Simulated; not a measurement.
# Calculated records

```
Lattice dynamics of Y2SOF2 (built on the sites of a database entry of YSF)
1.0
     3.46520    0.00000    0.00000
     0.00000    3.46520    0.00000
     0.00000    0.00000    7.10082
Y O S F
2 1 1 2
Direct
  0.00000 0.50000 0.20227
  0.50000 0.00000 0.74879
  0.00000 0.50000 0.69510
  0.50000 0.00000 0.36312
  0.00000 0.00000 0.99536
  0.50000 0.50000 0.99536
# method: DFT PBEsol, scalar-relativistic, plane waves, PAW
# program: unnamed code
# settings of one run: cutoff 420 eV, 8×8×4 k-mesh, 2×2×1 q-mesh, fixed occupations
# cost: 2 runs, 2.3 min in all on 8 threads of Arm Neoverse V2, shared host (the runs of this entry)
# notes: The structure was built from a prototype and need not be the compound’s stable phase. The program’s warnings: phonon interpolation lacks quadrupole term and vibrations at or below zero. The q mesh is too sparse to interpolate, so only the solved wavevectors are given. The program warns that the interpolation holds no quadrupole term, so branches close to Γ can be off in this crystal. The starting cell was built on a prototype and not taken from a measurement, so the phase need not exist. With the macroscopic field of the longitudinal modes the top of the zone-centre spectrum lies at 482 cm⁻¹, against 439 cm⁻¹ without it. [rest of the remark cut]
# space group (within 0.01 Å): P4mm
# volume per atom: 14.2 Å³
# gap on the k-mesh: 1.84 eV
# highest optical mode at the zone centre (no LO-TO term): 439 cm⁻¹
# top of the zone-centre spectrum with the field: 482 cm⁻¹
# lowest optical zone-centre mode: -124 cm⁻¹
# mean high-frequency dielectric constant: 5.06
# largest Born charge (third of the trace): 4.07 e
# lowest mode on the q mesh (acoustic modes at Γ apart): -124 cm⁻¹
# imaginary modes on the 2×2×1 q mesh: yes
```

[Logs are printed without paths, hosts, clocks, repeated set-up lines and the standing remarks that a program may print on its own settings, such as how far it seeks lower states.]

[Hosts, paths, dates, database ids (printed as entryN), source tags and the programs' standing remarks are cut or masked in the printed files.]
